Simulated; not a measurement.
# ScAlN2 (wurtzite [0001] superlattice): band gap by G0W0 on PBEsol

Wanted: the gap of ScAlN2 (wurtzite [0001] superlattice) with a many-body correction, and the time that it takes.

Method: PBEsol, then G0W0 on it, plane waves, PAW.

## Step 1: The structure

The cell holds 12 atoms: 3 Al, 6 N and 3 Sc. Cell: a = 3.302 Å, b = 3.302 Å, c = 15.841 Å, α = 90.0°, β = 90.0°, γ = 120.0°. It derives from AlN. Regions: AlN, 6 atoms (3 Al and 3 N); ScN, 6 atoms (3 Sc and 3 N). The structure's axis is c.

Structure file:

```xyz
12
Lattice="3.3015 0.0000 0.0000 -1.6508 2.8592 0.0000 0.0000 0.0000 15.8415" Properties=species:S:1:pos:R:3 pbc="T T T"
Al    0.0000    1.9061    0.3432
N     0.0000    1.9061    2.2210
Al    1.6508    0.9531    2.8337
N     1.6508    0.9531    4.7115
Al    0.0000    1.9061    5.3242
N     0.0000    1.9061    7.2020
Sc    1.6508    0.9531    7.8147
N     1.6508    0.9531    9.9183
Sc    0.0000    1.9061   10.6047
N     0.0000    1.9061   12.7083
Sc    1.6508    0.9531   13.3947
N     1.6508    0.9531   15.4983
```

The start is a generated structure, not a measured one.

The logs state that the PAW files were generated under PBE.

## Step 2: Relaxation

The structure is relaxed first.

This step: DFT, PBEsol, plane waves, PAW; PAW set soft_1.

Input file input.yaml:

```yaml
crystal:
  lattice:
    - [3.3015, 0.0, 0.0]
    - [-1.65075, 2.8591828706, 0.0]
    - [0.0, 0.0, 15.8415]
  atoms:
    - { symbol: Al, position: [0.3333333333, 0.6666666667, 0.0216627213] }
    - { symbol: "N", position: [0.3333333333, 0.6666666667, 0.1402018117] }
    - { symbol: Al, position: [0.6666666667, 0.3333333333, 0.178876369] }
    - { symbol: "N", position: [0.6666666667, 0.3333333333, 0.2974154594] }
    - { symbol: Al, position: [0.3333333333, 0.6666666667, 0.3360900167] }
    - { symbol: "N", position: [0.3333333333, 0.6666666667, 0.4546291071] }
    - { symbol: Sc, position: [0.6666666667, 0.3333333333, 0.4933036644] }
    - { symbol: "N", position: [0.6666666667, 0.3333333333, 0.6260979074] }
    - { symbol: Sc, position: [0.3333333333, 0.6666666667, 0.6694233501] }
    - { symbol: "N", position: [0.3333333333, 0.6666666667, 0.802217593] }
    - { symbol: Sc, position: [0.6666666667, 0.3333333333, 0.8455430357] }
    - { symbol: "N", position: [0.6666666667, 0.3333333333, 0.9783372787] }
kpoints:
  mp_grid: { grid: [9, 9, 2] }
hamiltonian:
  xc: pbesol
  pseudopotentials: { kind: paw, paw: { folder: soft_1 }, xc_functional: pbe }
scf:
  occupations: { method: fermi_dirac, width: 0.02 }
relax:
  f_tol: 0.015
  max_steps: 100
  cell: {}
```

Command:

```console
$ dft run input.yaml --threads 8 --pin off --max-ram 17510MiB --backend cpu --events-out ev --progress --plain --runs-dir out
```

Numbers of over 12 decimals in the logs are rounded to 6 here.

What it wrote:

```text
Engine: dft, aarch64-unknown-linux-gnu
Pseudopotentials: kind: paw
Pseudopotential: Al, paw, valence charge 3, recommended cutoff 420 eV (normal), soft_1/Al.paw
Pseudopotential: N, paw, valence charge 5, recommended cutoff 420 eV (normal), soft_1/N.paw
Pseudopotential: Sc, paw, valence charge 11, recommended cutoff 420 eV (normal), soft_1/Sc.paw
Functional definition: PBEsol
  exchange = pbesol_x
  correlation = pbesol_c
Crystal: 12 atoms, lattice volume = 149.537 Å³
Basis set: ecut = 420 eV, 2981 PW (Γ), exchange–correlation on 48×48×216 points (8 copies of the dense FFT grid, shifted against one another)
Bands: 48, of which v1, the nominal top of the filled ones, is band 36 counted from 1 (35 counted from 0)
Symmetry: 6 space group operations
Space group: P3m1 (ITA 156), of the structure as read, at distance tolerance 5.3e-5 Å
k-points: 24 of 162 (time reversal used)
Non-local potential: Al, projectors of the file, l = 0: 2, l = 1: 2, l = 2: 1
Non-local potential: N, projectors of the file, l = 0: 2, l = 1: 2, l = 2: 1
Non-local potential: Sc, projectors of the file, l = 0: 3, l = 1: 2, l = 2: 3, l = 3: 1
PAW form: soft (Blöchl's): semilocal exchange-correlation on the pseudo side does not see the compensation charge
PAW frozen core: Al, regenerated for the run's functional, and the local potential with it (the file was generated under x = pbe(κ = 0.804, μ = 0.219515), c = pbe(β = 0.066725))
PAW frozen core: N, regenerated for the run's functional, and the local potential with it (the file was generated under x = pbe(κ = 0.804, μ = 0.219515), c = pbe(β = 0.066725))
PAW frozen core: Sc, regenerated for the run's functional, and the local potential with it (the file was generated under x = pbe(κ = 0.804, μ = 0.219515), c = pbe(β = 0.066725))
PAW one-centre angular grid: Al, 110 points (default); XC on 64 Gauss nodes
PAW one-centre angular grid: N, 110 points (default); XC on 64 Gauss nodes
PAW one-centre angular grid: Sc, 590 points (default); XC on 64 Gauss nodes
Initial density: superposition of atomic densities (chi_scale 0.1, normalization cell, long waves of neutral atoms (reshape's long-wave potential 4.93 eV rms, cloud 2.41 Å wide))
Initial wavefunctions: pseudopotential atomic-orbital guess
Functional: x = pbesol(κ = 0.804, μ = 0.123457), c = pbesol(β = 0.046)
SCF iter   1: F=—  HF=-10202.224584 eV  |F-HF|=—  |Δ(HF+E_count)|=         —  Δρ=9.36e-2  dr2=1.97e1  ethr=3.10e-3  ⟨swp⟩=5.9  Hψ=4511  notcnv=0  defer=11
preconditioner: auto → Resta (q_TF=auto, 2.415 Å⁻¹)  ε∞=5.9  [insulator: Δε(μ)=2.066 eV  Ē_g=9.510 eV  σ=0.020 eV  W_gap=1.00  n_scr=42 (ndim 8)  ℏωp=21.0 eV  f_vac=0.000  D(μ)=0.00/eV (n_scr^D=0)  ε∞_Penn≈5.9]
SCF iter   2: F=—  HF=-10197.532573 eV  |F-HF|=—  |Δ(HF+E_count)|=    4.69e0  Δρ=4.25e-2  dr2=3.10e0  ethr=3.10e-3  ⟨swp⟩=2.8  Hψ=2132  notcnv=0  defer=136
SCF iter   3: F=—  HF=-10196.913789 eV  |F-HF|=—  |Δ(HF+E_count)|=   6.19e-1  Δρ=2.09e-2  dr2=8.23e-1  ethr=3.10e-3  ⟨swp⟩=3.8  Hψ=2285  notcnv=0  defer=152
SCF iter   4: F=—  HF=-10196.762606 eV  |F-HF|=—  |Δ(HF+E_count)|=   1.51e-1  Δρ=6.94e-3  dr2=6.75e-2  ethr=1.14e-3  ⟨swp⟩=3.5  Hψ=1785  notcnv=0  defer=150
SCF iter   5: F=—  HF=-10196.757606 eV  |F-HF|=—  |Δ(HF+E_count)|=   5.00e-3  Δρ=2.43e-3  dr2=9.94e-3  ethr=9.38e-5  ⟨swp⟩=3.1  Hψ=2009  notcnv=0  defer=138
SCF iter   6: F=—  HF=-10196.757899 eV  |F-HF|=—  |Δ(HF+E_count)|=   2.93e-4  Δρ=7.96e-4  dr2=1.00e-3  ethr=1.38e-5  ⟨swp⟩=2.2  Hψ=1659  notcnv=0  defer=138
SCF iter   7: F=—  HF=-10196.758300 eV  |F-HF|=—  |Δ(HF+E_count)|=   4.01e-4  Δρ=4.64e-4  dr2=3.48e-4  ethr=1.39e-6  ⟨swp⟩=2.0  Hψ=1555  notcnv=0  defer=138
SCF iter   8: F=—  HF=-10196.758253 eV  |F-HF|=—  |Δ(HF+E_count)|=   4.62e-5  Δρ=1.09e-4  dr2=1.91e-5  ethr=4.84e-7  ⟨swp⟩=2.0  Hψ=1517  notcnv=0  defer=138
SCF iter   9: F=—  HF=-10196.758161 eV  |F-HF|=—  |Δ(HF+E_count)|=   9.28e-5  Δρ=3.08e-5  dr2=1.51e-6  ethr=2.65e-8  ⟨swp⟩=2.0  Hψ=1572  notcnv=0  defer=138
SCF iter  10: F=—  HF=-10196.758161 eV  |F-HF|=—  |Δ(HF+E_count)|=   2.00e-7  Δρ=1.69e-5  dr2=5.12e-7  ethr=2.09e-9  ⟨swp⟩=2.0  Hψ=1578  notcnv=0  defer=138
SCF iter  11: F=-10196.758161 eV  HF=-10196.758161 eV  |F-HF|=1.49e-8  |Δ(HF+E_count)|=   7.61e-8  Δρ=5.41e-6  dr2=4.58e-8  ethr=1.39e-10  ⟨swp⟩=2.2  Hψ=3612  notcnv=0
SCF 1 converged in 11 iterations: F = -10196.758161 eV  dr2 = 4.58e-8
  greatest PAW one-centre occupation: 0.998 electrons in one spin orbital (limit 2), on the Sc atom at site 6 (counted from 0), in its partial waves of l = 0
relax step   1: F+E_penalty+E_count = -10196.75816080 eV  Δ(F+E_penalty+E_count) = +0.000e0 eV  max|allowed force component| = 1.651e0 eV/Å  Δτ_max = 0.0000 Å  P = -1.608 GPa  Ω = 149.537 Å³  (11 SCF iters, dr2 threshold 1.00e-7 eV, accepted)
[... from here on, the SCF cycles and remarks between the steps are left out ...]
relax step   2: F+E_penalty+E_count = -10197.01604952 eV  Δ(F+E_penalty+E_count) = -2.579e-1 eV  max|allowed force component| = 3.874e-1 eV/Å  Δτ_max = 0.1255 Å  P = -1.474 GPa  Ω = 148.348 Å³  energy of the carried Pulay correction = +1.594e-3 eV  (8 SCF iters, dr2 threshold 1.20e-6 eV, accepted)
relax step   3: F+E_penalty+E_count = -10197.03909431 eV  Δ(F+E_penalty+E_count) = -2.304e-2 eV  max|allowed force component| = 2.313e-1 eV/Å  Δτ_max = 0.0168 Å  P = -0.479 GPa  Ω = 147.363 Å³  energy of the carried Pulay correction = +2.924e-3 eV  (6 SCF iters, dr2 threshold 1.20e-6 eV, accepted)
relax step   4: F+E_penalty+E_count = -10197.04835191 eV  Δ(F+E_penalty+E_count) = -9.258e-3 eV  max|allowed force component| = 7.725e-2 eV/Å  Δτ_max = 0.0132 Å  P = -0.071 GPa  Ω = 146.979 Å³  energy of the carried Pulay correction = +3.444e-3 eV  (6 SCF iters, dr2 threshold 1.20e-6 eV, accepted)
relax step   5: F+E_penalty+E_count = -10197.04924017 eV  Δ(F+E_penalty+E_count) = -8.883e-4 eV  max|allowed force component| = 3.038e-2 eV/Å  Δτ_max = 0.0048 Å  P = +0.024 GPa  Ω = 146.894 Å³  energy of the carried Pulay correction = +3.560e-3 eV  (5 SCF iters, dr2 threshold 3.73e-7 eV, accepted)
relax step   6: F+E_penalty+E_count = -10197.04956610 eV  Δ(F+E_penalty+E_count) = -3.259e-4 eV  max|allowed force component| = 4.091e-2 eV/Å  Δτ_max = 0.0064 Å  P = +0.028 GPa  Ω = 146.862 Å³  energy of the carried Pulay correction = +3.604e-3 eV  (7 SCF iters, dr2 threshold 5.77e-8 eV, accepted)
relax step   7: F+E_penalty+E_count = -10197.04964111 eV  Δ(F+E_penalty+E_count) = -7.501e-5 eV  max|allowed force component| = 1.214e-2 eV/Å  Δτ_max = 0.0027 Å  P = -0.008 GPa  Ω = 146.897 Å³  energy of the carried Pulay correction = +3.557e-3 eV  (5 SCF iters, dr2 threshold 1.05e-7 eV, accepted)
relax step   8: F+E_penalty+E_count = -10197.04652695 eV  Δ(F+E_penalty+E_count) = +3.114e-3 eV  max|allowed force component| = 1.202e-2 eV/Å  Δτ_max = 0.0000 Å  P = -0.050 GPa  Ω = 146.897 Å³  stress off target by 6.43e-2 GPa  SCF on the basis re-selected at this cell (its energy is not comparable with the rows above)  (7 SCF iters)
relax step   9: F+E_penalty+E_count = -10197.04660653 eV  Δ(F+E_penalty+E_count) = -7.958e-5 eV  max|allowed force component| = 3.478e-3 eV/Å  Δτ_max = 0.0008 Å  P = +0.000 GPa  Ω = 146.849 Å³  energy of the carried Pulay correction = +6.519e-5 eV  (6 SCF iters, dr2 threshold 1.03e-8 eV, accepted)
relax step  10: F+E_penalty+E_count = -10197.04655138 eV  Δ(F+E_penalty+E_count) = +5.515e-5 eV  max|allowed force component| = 3.497e-3 eV/Å  Δτ_max = 0.0000 Å  P = -0.000 GPa  Ω = 146.849 Å³  stress off target by 6.50e-4 GPa  SCF on the basis re-selected at this cell (its energy is not comparable with the rows above)  (5 SCF iters)
basis re-selected at this cell: Δ(F+E_penalty+E_count) = +5.515e-5 eV, ΔP = -0.000 GPa vs the last step (what re-selecting the basis moved, of the pressure what is left beyond the Pulay correction that the steps carried, after the strain that the cell walked since its last selection, with what the two solves' SCF thresholds leave and, on support functions, any second-order correction that the steps lacked; it is no m [...]
SCF converged after 5 iterations
Free energy (F): -10197.046551 eV
Harris-Foulkes:  -10197.046551 eV  (|F-HF|=4.00e-11)
Internal energy: -10197.046551 eV  (E = F + TS)
E sigma→0 (E₀):  -10197.046551 eV
Fermi energy:    9.238425 eV
--- Per-component energies (eV) ---
  E_band       = -390.902555
  E_kinetic    = 1480.277038
  E_local      = -5952.064736  (includes V_loc(G=0)·N_el)
  E_nonlocal   = 663.012278
  E_hartree    = 2462.995234
  E_xc         = -729.208868
  E_vxc        = -864.213782  (∫ρ·V_xc dr)
  E_paw        = -5007.303165  (= ΣΔE_a)
  E_vpaw       = -643.909185  (= ΣTr[D̂ρ^β])
  E_aug_tail   = 0.005435  (compensation charges beyond the density's cutoff)
  E_ewald      = -3115.372854
  E_core_change = 0.613086  (= ΣΔE_core)
  E_smearing   = -0.000000  (= −TS)
  E_closure    = -0.000000  (closes the sum)
  Σ components = -10197.046551   (vs F -10197.046551, Δ=0.00e0)
--- Forces (eV/Å), atoms counted from 1 ---
  atom   1  Al     0.00000000    -0.00000000     0.00349786
  atom   2  N      0.00000000     0.00000000     0.00045927
  atom   3  Al    -0.00000000     0.00000000    -0.00079416
  atom   4  N     -0.00000000    -0.00000000     0.00094510
  atom   5  Al     0.00000000    -0.00000000    -0.00036192
  atom   6  N      0.00000000    -0.00000000     0.00005140
  atom   7  Sc     0.00000000     0.00000000     0.00031027
  atom   8  N      0.00000000     0.00000000     0.00055770
  atom   9  Sc    -0.00000000    -0.00000000    -0.00182088
  atom  10  N      0.00000000    -0.00000000     0.00051672
  atom  11  Sc     0.00000000     0.00000000    -0.00038134
  atom  12  N      0.00000000     0.00000000    -0.00296876
  max |Σ_I F_I| component: 1.13e-5 eV/Å
--- Stress (GPa, compression-positive) ---
       -0.000580       0.000000      -0.000000
        0.000000      -0.000580       0.000000
       -0.000000       0.000000       0.000650
  P = ⅓ Tr σ = -0.0002 GPa (-0.002 kbar)
--- Relaxed structure (8 steps of the walk, 8 accepted, 2 SCFs on fresh bases) ---
  F+E_penalty+E_count = -10197.04655138 eV   max|allowed force component| = 3.497e-3 eV/Å   (the final SCF, on the basis selected at the relaxed cell)
  cell:  # Å, volume = 146.8490 Å³
    - [3.296729, 0, -7.01646072902173e-18]
    - [-1.648364, 2.855051, 3.5082303645108655e-18]
    - [-3.366689766430028e-17, 0, 15.601776]
  atoms:
    - { symbol: Al, position: [0.333333, 0.666667, 0.021116] }
    - { symbol: N, position: [0.333333, 0.666667, 0.142776] }
    - { symbol: Al, position: [0.666667, 0.333333, 0.174323] }
    - { symbol: N, position: [0.666667, 0.333333, 0.296194] }
    - { symbol: Al, position: [0.333333, 0.666667, 0.327705] }
    - { symbol: N, position: [0.333333, 0.666667, 0.448325] }
    - { symbol: Sc, position: [0.666667, 0.333333, 0.490558] }
    - { symbol: N, position: [0.666667, 0.333333, 0.626044] }
    - { symbol: Sc, position: [0.333333, 0.666667, 0.670905] }
    - { symbol: N, position: [0.333333, 0.666667, 0.806284] }
    - { symbol: Sc, position: [0.666667, 0.333333, 0.851327] }
    - { symbol: N, position: [0.666667, 0.333333, 0.988241] }
```

The job ended after 32 s (8 threads of Arm Neoverse N1, shared host; peak memory 0.68 GiB).

Relaxation path:

```csv
step,energy less that of the first step (eV),largest force component (eV/Å),pressure (GPa),volume (Å³)
1,0.0000,1.6506,-1.61,149.54
2,-0.2579,0.3874,-1.47,148.35
3,-0.2809,0.2313,-0.48,147.36
4,-0.2902,0.0773,-0.07,146.98
5,-0.2911,0.0304,0.02,146.89
6,-0.2914,0.0409,0.03,146.86
7,-0.2915,0.0121,-0.01,146.90
8*,-0.2884,0.0120,-0.05,146.90
9,-0.2884,0.0035,0.00,146.85
10*,-0.2884,0.0035,0.00,146.85
```

Relaxation steps marked * repeat the geometry before them on a plane-wave basis chosen anew for their cell, so energy and pressure can jump there.

The run keeps the 6 symmetry operations that it works with, so distortions that break them were not tested.

```csv
cell as run,before,after,change
a (Å),3.302,3.297,-0.1 %
b (Å),3.302,3.297,-0.1 %
c (Å),15.841,15.602,-1.5 %
volume (Å³/atom),12.46,12.24,-1.8 %
```

The atoms that moved most (Å, as changes of fractional coordinates times the final cell):

```csv
atom,dx,dy,dz,length
N12,0.000,0.000,0.155,0.155
Al5,0.000,0.000,-0.131,0.131
N6,0.000,0.000,-0.098,0.098
Sc11,0.000,0.000,0.090,0.090
Al3,0.000,0.000,-0.071,0.071
N10,0.000,0.000,0.063,0.063
Sc7,0.000,0.000,-0.043,0.043
N2,0.000,0.000,0.040,0.040
```

Final coordinates:

```cif
data_structure
_symmetry_space_group_name_H-M 'P 1'
_symmetry_Int_Tables_number 1
_cell_length_a 3.2967
_cell_length_b 3.2967
_cell_length_c 15.6018
_cell_angle_alpha 90.000
_cell_angle_beta 90.000
_cell_angle_gamma 120.000
_cell_volume 146.85
loop_
_atom_site_label
_atom_site_type_symbol
_atom_site_fract_x
_atom_site_fract_y
_atom_site_fract_z
_atom_site_occupancy
Al1 Al 0.33333 0.66667 0.02112 1
N2 N 0.33333 0.66667 0.14278 1
Al3 Al 0.66667 0.33333 0.17432 1
N4 N 0.66667 0.33333 0.29619 1
Al5 Al 0.33333 0.66667 0.32770 1
N6 N 0.33333 0.66667 0.44832 1
Sc7 Sc 0.66667 0.33333 0.49056 1
N8 N 0.66667 0.33333 0.62604 1
Sc9 Sc 0.33333 0.66667 0.67091 1
N10 N 0.33333 0.66667 0.80628 1
Sc11 Sc 0.66667 0.33333 0.85133 1
N12 N 0.66667 0.33333 0.98824 1
```

(Part 1 of 2 ends here.)

[Paths, hosts, dates, memory and timing lines, banners, echoed tables and standing remarks are left out of the program output.]

[Logs are printed without paths, hosts, clocks, repeated set-up lines and the standing remarks that a program may print on its own settings, such as how far it seeks lower states.]

[Runs of the session that timed out or met a known fault of the program may be left out.]

[Cells called generated may have been cut or substituted from an entry of the Crystallography Open Database or the Materials Project.]

[Hosts, paths, dates, database ids (printed as entryN), source tags and the programs' standing remarks are cut or masked in the printed files.]

[Where an RPA ε∞ is given, it is that of the G0W0 mesh and is not shown converged in it. Names of k-points follow the symmetry that the program found, which can be lower than the space group named. Band edges on a path are those of the sampled points; other points can move an edge, and change direct to indirect where valleys lie close.]

[Hybrid gaps are those of their k-mesh and are not shown converged in it.]
